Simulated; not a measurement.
# How many bands does the GW gap of HfS2/HfS2 (1T bilayer) need?

Aim: see how the G0W0 gap of HfS2/HfS2 (1T bilayer) on PBEsol moves with empty bands and screening cutoff, and what each rung costs.

Main program and level: unnamed code; G0W0 on PBEsol, plane waves, PAW; PAW set soft_1.

## Step 1: Starting point

The cell holds 6 atoms: 2 Hf and 4 S. Cell: a = 3.564 Å, b = 3.564 Å, c = 40.200 Å, α = 90.0°, β = 90.0°, γ = 120.0°. Regions: layer 1 (HfS2), 3 atoms (1 Hf and 2 S); layer 2 (HfS2), 3 atoms (1 Hf and 2 S). Vacuum lies along c.

Coordinates:

```cif
data_structure
_symmetry_space_group_name_H-M 'P 1'
_symmetry_Int_Tables_number 1
_cell_length_a 3.5640
_cell_length_b 3.5640
_cell_length_c 40.2000
_cell_angle_alpha 90.000
_cell_angle_beta 90.000
_cell_angle_gamma 120.000
_cell_volume 442.22
loop_
_atom_site_label
_atom_site_type_symbol
_atom_site_fract_x
_atom_site_fract_y
_atom_site_fract_z
_atom_site_occupancy
Hf1 Hf 0.00000 0.00000 0.43036 1
S2 S 0.33333 0.66667 0.46656 1
S3 S 0.66667 0.33333 0.39414 1
Hf4 Hf 0.00000 0.00000 0.56964 1
S5 S 0.33333 0.66667 0.60586 1
S6 S 0.66667 0.33333 0.53344 1
```

The structure was relaxed with PBEsol-D3(BJ). The runs that relaxed it are not among those shown. Spin-orbit coupling is left out unless a step names it. The Coulomb interaction is cut off across the vacuum.

## Step 2: 263 empty bands, screening to 41 eV

Now the one-shot GW correction: screening in the RPA, then the self-energy of the levels asked for. This step takes PAW set soft_1 files.

Contents of input.yaml:

```yaml
crystal:
  lattice:
    - [3.5640158242, 0.0, 0.0]
    - [-1.7820079121, 3.0865282433, 0.0]
    - [0.0, 0.0, 40.2]
  atoms:
    - { symbol: Hf, position: [0.0, 0.0, 0.4303632353] }
    - { symbol: S, position: [0.3333333333, 0.6666666667, 0.4665628858] }
    - { symbol: S, position: [0.6666666667, 0.3333333333, 0.3941438441] }
    - { symbol: Hf, position: [0.0, 0.0, 0.5696367647] }
    - { symbol: S, position: [0.3333333333, 0.6666666667, 0.6058561559] }
    - { symbol: S, position: [0.6666666667, 0.3333333333, 0.5334371142] }
  periodic: [true, true, false]
kpoints:
  mp_grid: { grid: [6, 6, 1] }
hamiltonian:
  xc: pbesol
  pseudopotentials: { kind: paw, paw: { folder: soft_1 }, xc_functional: pbe }
scf:
  occupations: { method: fixed }
gw:
  n_empty_bands: 263
  ecut_chi: 41
  qp_bands: [v2, c2]
  qp_kpoints: band_edges
  screening: { model: contour_deformation }
```

On the command line:

```console
$ dft run input.yaml --threads 8 --pin off --max-ram 17510MiB --backend cpu --events-out ev --progress --plain --runs-dir out
```

Numbers of over 12 decimals in the logs are rounded to 6 here.

The program printed:

```text
Engine: dft, aarch64-unknown-linux-gnu
Pseudopotentials: kind: paw
Pseudopotential: Hf, paw, valence charge 26, recommended cutoff 420 eV (normal), soft_1/Hf.paw
Pseudopotential: S, paw, valence charge 6, recommended cutoff 420 eV (normal), soft_1/S.paw
Functional definition: PBEsol
  exchange = pbesol_x
  correlation = pbesol_c
Crystal: 6 atoms, lattice volume = 442.218 Å³
Basis set: ecut = 420 eV, 8505 PW (Γ)
Bands: 46, of which v1, the nominal top of the filled ones, is band 38 counted from 1 (37 counted from 0)
Symmetry: 12 space group operations
Space group: P-3m1 (ITA 164), of the structure as read, at distance tolerance 7.6e-5 Å
k-points: 7 of 36
Non-local potential: Hf, projectors of the file, l = 0: 3, l = 1: 2, l = 2: 2, l = 3: 3
Non-local potential: S, projectors of the file, l = 0: 2, l = 1: 2, l = 2: 1
PAW form: soft (Blöchl's): semilocal exchange-correlation on the pseudo side does not see the compensation charge
PAW frozen core: Hf, regenerated for the run's functional, and the local potential with it (the file was generated under x = pbe(κ = 0.804, μ = 0.219515), c = pbe(β = 0.066725))
PAW frozen core: S, regenerated for the run's functional, and the local potential with it (the file was generated under x = pbe(κ = 0.804, μ = 0.219515), c = pbe(β = 0.066725))
PAW one-centre angular grid: Hf, 590 points (default); XC on 64 Gauss nodes
PAW one-centre angular grid: S, 110 points (default); XC on 64 Gauss nodes
Initial density: superposition of atomic densities (neutral atoms: chi_scale 0, normalization atom)
Initial wavefunctions: pseudopotential atomic-orbital guess
Functional: x = pbesol(κ = 0.804, μ = 0.123457), c = pbesol(β = 0.046)
SCF iter   1: F=—  HF=-34748.135151 eV  |F-HF|=—  |Δ(HF+E_count)|=         —  Δρ=2.69e-2  dr2=4.75e0  ethr=3.10e-3  ⟨swp⟩=7.0  Hψ=1596  notcnv=0  defer=39
preconditioner: auto → Resta (q_TF=auto, 2.034 Å⁻¹)  ε∞=2.4  [insulator: Δε(μ)=1.751 eV  Ē_g=11.573 eV  n_scr=26 (ndim 8)  ℏωp=13.7 eV  f_vac=0.701  ε∞_Penn≈2.4  vacuum switching on, ρ_ref=9.7e-3 e/Å³]
SCF iter   2: F=—  HF=-34746.714518 eV  |F-HF|=—  |Δ(HF+E_count)|=    1.42e0  Δρ=1.06e-2  dr2=5.57e-1  ethr=3.10e-3  ⟨swp⟩=4.1  Hψ=754  notcnv=0  defer=39
SCF iter   3: F=—  HF=-34746.605566 eV  |F-HF|=—  |Δ(HF+E_count)|=   1.09e-1  Δρ=5.17e-3  dr2=1.11e-1  ethr=7.33e-4  ⟨swp⟩=3.3  Hψ=734  notcnv=0  defer=40
SCF iter   4: F=—  HF=-34746.598250 eV  |F-HF|=—  |Δ(HF+E_count)|=   7.32e-3  Δρ=2.35e-3  dr2=1.50e-2  ethr=1.46e-4  ⟨swp⟩=3.4  Hψ=716  notcnv=0  defer=42
SCF iter   5: F=—  HF=-34746.599935 eV  |F-HF|=—  |Δ(HF+E_count)|=   1.69e-3  Δρ=5.27e-4  dr2=1.38e-3  ethr=1.98e-5  ⟨swp⟩=3.4  Hψ=731  notcnv=0  defer=42
SCF iter   6: F=—  HF=-34746.598819 eV  |F-HF|=—  |Δ(HF+E_count)|=   1.12e-3  Δρ=1.68e-4  dr2=2.16e-4  ethr=1.81e-6  ⟨swp⟩=2.9  Hψ=727  notcnv=0  defer=42
SCF iter   7: F=—  HF=-34746.598797 eV  |F-HF|=—  |Δ(HF+E_count)|=   2.27e-5  Δρ=6.74e-5  dr2=3.88e-5  ethr=2.85e-7  ⟨swp⟩=3.0  Hψ=577  notcnv=0  defer=40
SCF iter   8: F=—  HF=-34746.598819 eV  |F-HF|=—  |Δ(HF+E_count)|=   2.27e-5  Δρ=4.91e-5  dr2=7.44e-5  ethr=5.11e-8  ⟨swp⟩=3.3  Hψ=724  notcnv=0  defer=40
SCF iter   9: F=—  HF=-34746.598817 eV  |F-HF|=—  |Δ(HF+E_count)|=   2.61e-6  Δρ=2.22e-5  dr2=1.53e-5  ethr=5.11e-8  ⟨swp⟩=2.3  Hψ=400  notcnv=0  defer=40
SCF iter  10: F=—  HF=-34746.598816 eV  |F-HF|=—  |Δ(HF+E_count)|=   3.62e-7  Δρ=6.60e-6  dr2=7.51e-7  ethr=2.01e-8  ⟨swp⟩=2.7  Hψ=419  notcnv=0  defer=40
SCF iter  11: F=-34746.598816 eV  HF=-34746.598816 eV  |F-HF|=1.88e-8  |Δ(HF+E_count)|=   1.02e-8  Δρ=1.19e-6  dr2=1.26e-8  ethr=1.32e-10  ⟨swp⟩=22.4  Hψ=2383  notcnv=0
SCF 1 converged in 11 iterations: F = -34746.598816 eV  dr2 = 1.26e-8
  greatest PAW one-centre occupation: 0.998 electrons in one spin orbital (limit 2), on the Hf atom at site 3 (counted from 0), in its partial waves of l = 0
NSCF: frozen V_eff on 7 k-points
G₀W₀ screening: q 1/7
[... further progress lines ...]
SCF converged after 11 iterations
Free energy (F): -34746.598816 eV
Harris-Foulkes:  -34746.598816 eV  (|F-HF|=1.88e-8)
Internal energy: -34746.598816 eV  (E = F + TS)
E sigma→0 (E₀):  -34746.598816 eV
Fermi energy:    -6.195418 eV
--- Per-component energies (eV) ---
  E_band       = -1573.438236
  E_kinetic    = 1236.577399
  E_local      = -333506.538651  (includes V_loc(G=0)·N_el)
  E_nonlocal   = 274.835577
  E_hartree    = 165713.260975
  E_xc         = -881.248339
  E_vxc        = -839.515348  (∫ρ·V_xc dr)
  E_paw        = -17523.453111  (= ΣΔE_a)
  E_vpaw       = -165.294668  (= ΣTr[D̂ρ^β])
  E_aug_tail   = 0.000176  (compensation charges beyond the density's cutoff)
  E_ewald      = 149937.217246
  E_core_change = 2.749910  (= ΣΔE_core)
  E_smearing   = -0.000000  (= −TS)
  E_closure    = 0.000000  (closes the sum)
  Σ components = -34746.598816   (vs F -34746.598816, Δ=0.00e0)
--- Band table (eV; the first three rows and the last of 7) ---
  k-point 0: bands = [... 34 lower, -6.3241, -6.3241, -6.1954, -6.1954, -4.3167, -4.3167, -4.2758, -4.2758, ... 4 higher]
  k-point 1: bands = [... 34 lower, -7.1055, -6.9823, -6.8125, -6.4789, -4.4833, -4.4543, -3.4691, -3.4545, ... 4 higher]
  k-point 2: bands = [... 34 lower, -7.6122, -7.4480, -7.2471, -6.9919, -5.0813, -5.0080, -2.5284, -2.4497, ... 4 higher]
  k-point 6: bands = [... 34 lower, -8.4104, -8.1612, -8.1612, -7.9978, -3.5377, -3.4000, -2.8435, -2.8435, ... 4 higher]
--- G₀W₀: contour deformation, 7 samples at zero and on the imaginary axis and 1 off it, 36 q-points, 263 empty bands' worth ---
  eigenvalues of the whole cell's RPA ε∞ on this k-mesh (on a slab, of 1 + 4πα/V) = 1.2316, 4.7255, 4.7255; static W/v taken at q = 0 is 0.386458
  bands read: the sum over 301 bands ends inside a degenerate multiplet in 1 slot, whose members it reads at an even weight; the widest, k=6: bands 301 to 302 (counted from 1) at 1/2 each
  gw.qp_kpoints: band_edges: 4 of 7 stored k-points solved, in 1 pass; an edge of the gap read off the rows below is read off those points alone
    valence top: of the k-points left out ik 4 came nearest to being solved in a further pass, in band 38 (counted from 1, as in the quasiparticle table): it holds the edge there only if its correction is more favourable than any solved in that band by at least 0.688 eV; those differ by 0.107 eV
    conduction bottom: of the k-points left out ik 5 came nearest to being solved in a further pass, in band 39 (counted from 1, as in the quasiparticle table): it holds the edge there only if its correction is more favourable than any solved in that band by at least 0.948 eV; those differ by 0.172 eV
    ik  band        ε_KS         Σx   Σc(E_QP)       V_xc       Z   E_QP_lin       E_QP  E_QP is
     0    37     -6.1954   -18.7015     2.0989   -16.5087  0.7408    -6.2895    -6.2893  root
     0    38     -6.1954   -18.7015     2.0989   -16.5087  0.7408    -6.2895    -6.2893  root
     0    39     -4.3167   -10.8484    -4.2702   -16.1020  0.7421    -3.2951    -3.3333  root
     0    40     -4.3167   -10.8484    -4.2702   -16.1020  0.7421    -3.2951    -3.3333  root
     1    37     -6.8125   -18.1865     2.0202   -16.0662  0.7360    -6.9130    -6.9127  root
     1    38     -6.4789   -18.1126     2.2269   -15.7538  0.7328    -6.6112    -6.6107  root
     1    39     -4.4833   -10.5669    -4.0081   -15.4872  0.7438    -3.5400    -3.5712  root
     1    40     -4.4543   -10.5865    -4.0532   -15.5571  0.7422    -3.5047    -3.5369  root
     2    37     -7.2471   -18.4749     2.3888   -15.9130  0.7304    -7.4211    -7.4202  root
     2    38     -6.9919   -18.1868     2.4149   -15.6098  0.7261    -7.1548    -7.1540  root
     2    39     -5.0813   -10.2068    -3.7167   -14.7633  0.7478    -4.2175    -4.2415  root
     2    40     -5.0080   -10.3799    -3.6509   -14.8740  0.7468    -4.1403    -4.1649  root
     3    37     -7.3002   -18.1505     2.5175   -15.4360  0.7231    -7.4986    -7.4972  root
     3    38     -7.2236   -18.7458     2.5507   -15.9939  0.7308    -7.4260    -7.4247  root
     3    39     -5.2956   -10.3783    -3.5129   -14.7027  0.7477    -4.4627    -4.4842  root
     3    40     -5.2116   -10.5367    -3.4652   -14.8225  0.7467    -4.3684    -4.3910  root
```

The job ended after 65 s (8 threads of Arm Neoverse V1, shared host; peak memory 3.2 GiB; 8 min of CPU time).

The column dr2 measures how far the density is from self-consistency, as an energy; F and HF (Harris–Foulkes) agree once it is small.

This step gave:

* bands summed: 301
* plane waves in the screening matrix: 239
* q-points in the mesh: 36
* G0W0 gap on the mesh: 1.805 eV
* k of the valence top: 0, 0, 0
* k of the conduction bottom: 0, -0.5, 0
* starting gap on the mesh: 0.8998 eV
* Z at the valence top: 0.7408
* Z at the conduction bottom: 0.7477
* least direct G0W0 gap on the computed points: 2.912 eV

The gap on the mesh goes from 0.90 eV to 1.81 eV, a correction of +0.91 eV. Between the two edge states, bare exchange in place of the xc potential would open the gap by 6.52 eV, and correlation takes back 5.61 eV.

## Step 3: 652 empty bands, screening to 75 eV

Bands and screening cutoff are moved together, since each hides the error of the other.

input.yaml: that of step 2 with these lines changed.

```diff
@@ -20,5 +20,6 @@
   occupations: { method: fixed }
+  convergence: { dr2_threshold: 1.0e-10 }
 gw:
-  n_empty_bands: 263
-  ecut_chi: 41
+  n_empty_bands: 652
+  ecut_chi: 75.0
   qp_bands: [v2, c2]
```

The program printed:

```text
[...]
Crystal: 6 atoms, lattice volume = 442.218 Å³
Basis set: ecut = 420 eV, 8505 PW (Γ)
Bands: 46, of which v1, the nominal top of the filled ones, is band 38 counted from 1 (37 counted from 0)
[... 1 set-up line as in the run before ...]
[...]
k-points: 7 of 36
[...]
SCF iter   1: F=—  HF=-34748.135151 eV  |F-HF|=—  |Δ(HF+E_count)|=         —  Δρ=2.69e-2  dr2=4.75e0  ethr=3.10e-3  ⟨swp⟩=7.0  Hψ=1596  notcnv=0  defer=39
[...]
SCF iter  14: F=-34746.598816 eV  HF=-34746.598816 eV  |F-HF|=2.91e-11  |Δ(HF+E_count)|=  2.91e-11  Δρ=5.64e-8  dr2=1.88e-11  ethr=1.00e-12  ⟨swp⟩=22.6  Hψ=2332  notcnv=0
SCF 1 converged in 14 iterations: F = -34746.598816 eV  dr2 = 1.88e-11
[...]
NSCF: frozen V_eff on 7 k-points
G₀W₀ screening: q 1/7
[... further progress lines ...]
SCF converged after 14 iterations
Free energy (F): -34746.598816 eV
[...]
Internal energy: -34746.598816 eV  (E = F + TS)
E sigma→0 (E₀):  -34746.598816 eV
Fermi energy:    -6.195290 eV
[...]
--- Band table (eV; the first three rows and the last of 7) ---
  k-point 0: bands = [... 34 lower, -6.3240, -6.3240, -6.1953, -6.1953, -4.3166, -4.3166, -4.2757, -4.2757, ... 4 higher]
  k-point 1: bands = [... 34 lower, -7.1053, -6.9822, -6.8124, -6.4787, -4.4832, -4.4541, -3.4690, -3.4544, ... 4 higher]
  k-point 2: bands = [... 34 lower, -7.6121, -7.4479, -7.2470, -6.9918, -5.0812, -5.0079, -2.5283, -2.4496, ... 4 higher]
  k-point 6: bands = [... 34 lower, -8.4103, -8.1611, -8.1611, -7.9977, -3.5376, -3.3999, -2.8433, -2.8433, ... 4 higher]
[...]
0    37     -6.1953   -18.7015     1.7967   -16.5087  0.7323    -6.5957    -6.5913  root
     0    38     -6.1953   -18.7015     1.7967   -16.5087  0.7323    -6.5957    -6.5913  root
     0    39     -4.3166   -10.8485    -4.5148   -16.1020  0.7362    -3.5581    -3.5779  root
     0    40     -4.3166   -10.8485    -4.5148   -16.1020  0.7362    -3.5581    -3.5779  root
     1    37     -6.8124   -18.1865     1.7409   -16.0662  0.7284    -7.1963    -7.1919  root
     1    38     -6.4787   -18.1126     1.9512   -15.7538  0.7242    -6.8914    -6.8863  root
     1    39     -4.4832   -10.5669    -4.2445   -15.4872  0.7380    -3.7915    -3.8074  root
     1    40     -4.4541   -10.5865    -4.2908   -15.5571  0.7364    -3.7579    -3.7744  root
[...]
3    37     -7.3001   -18.1505     2.2638   -15.4360  0.7148    -7.7584    -7.7507  root
     3    38     -7.2234   -18.7458     2.2779   -15.9939  0.7232    -7.7047    -7.6973  root
     3    39     -5.2955   -10.3783    -3.7338   -14.7027  0.7420    -4.6947    -4.7050  root
     3    40     -5.2115   -10.5368    -3.6919   -14.8225  0.7407    -4.6070    -4.6176  root
```

It took 5.1 min on 8 threads; peak memory 8.6 GiB.

This step gave:

```yaml
bands_summed: 690
plane_waves_in_the_screening_matrix: 711
q_points_in_the_mesh: 36
g0w0_gap_on_the_mesh: 1.886 eV
k_of_the_valence_top: 0, 0, 0
k_of_the_conduction_bottom: 0, -0.5, 0
starting_gap_on_the_mesh: 0.8998 eV
z_at_the_valence_top: 0.7323
z_at_the_conduction_bottom: 0.7420
least_direct_g0w0_gap_on_the_computed_points: 2.953 eV
```

Against the run with 6×6×1 mesh, 263 empty bands, screening to 41 eV, PAW set soft_1 files, the gap moves by +0.08 eV.

## Step 4: Side by side

Times are wall times on 8 threads of Arm Neoverse V1, shared host, good to a factor of about two.

| mesh | files | frequency | bands summed | cutoff (eV) | start (eV) | G0W0 (eV) | time | host memory (GiB) |
| --- | --- | --- | --- | --- | --- | --- | --- | --- |
| 6×6×1 | PAW set soft_1 | contour deformation | 301 | 41 | 0.900 | 1.805 | 65 s | 3.2 |
| 6×6×1 | PAW set soft_1 | contour deformation | 690 | 75 | 0.900 | 1.886 | 5.1 min | 8.6 |

The parts of the quasiparticle energy at the two band edges (eV; QP = start + Σx + Σc − Vxc):

| run | edge | start | Σx | Σc | Vxc | Z | QP |
| --- | --- | --- | --- | --- | --- | --- | --- |
| 301 bands | valence top | -6.20 | -18.70 | 2.10 | -16.51 | 0.74 | -6.29 |
| 301 bands | conduction bottom | -5.30 | -10.38 | -3.51 | -14.70 | 0.75 | -4.48 |
| 690 bands | valence top | -6.20 | -18.70 | 1.80 | -16.51 | 0.73 | -6.59 |
| 690 bands | conduction bottom | -5.30 | -10.38 | -3.73 | -14.70 | 0.74 | -4.71 |

## Step 5: Results

```json
{
 "301 bands, 41 eV": "1.805 eV",
 "690 bands, 75 eV": "1.886 eV",
 "estimated limit in bands and cutoff": "1.95 eV",
 "mesh and start": "6×6×1, PBEsol"
}
```

**Reading.** A line in one over the bands through the two rungs gives 1.95 eV, +0.06 eV from the top rung; with two points alone it is an unchecked estimate. The rungs stand 0.14 eV (301 bands) and 0.06 eV (690 bands) from it. From 301 to 690 bands the gap moves by +0.08 eV while the time grows 4.7-fold. Σc changes by −0.30 eV at the valence top and −0.22 eV at the conduction bottom, so the levels themselves move more than the gap between them. The mesh in the plane is coarse for a sheet; gap and any exciton binding can still move on denser ones. The many-body steps are scalar-relativistic: spin-orbit coupling is not in them.

[Paths, hosts, dates, memory and timing lines, banners, echoed tables and standing remarks are left out of the program output.]

[Logs are printed without paths, hosts, clocks, repeated set-up lines and the standing remarks that a program may print on its own settings, such as how far it seeks lower states.]

[Runs of the session that timed out or met a known fault of the program may be left out.]

[Cells called generated may have been cut or substituted from an entry of the Crystallography Open Database or the Materials Project.]

[Hosts, paths, dates, database ids (printed as entryN), source tags and the programs' standing remarks are cut or masked in the printed files.]
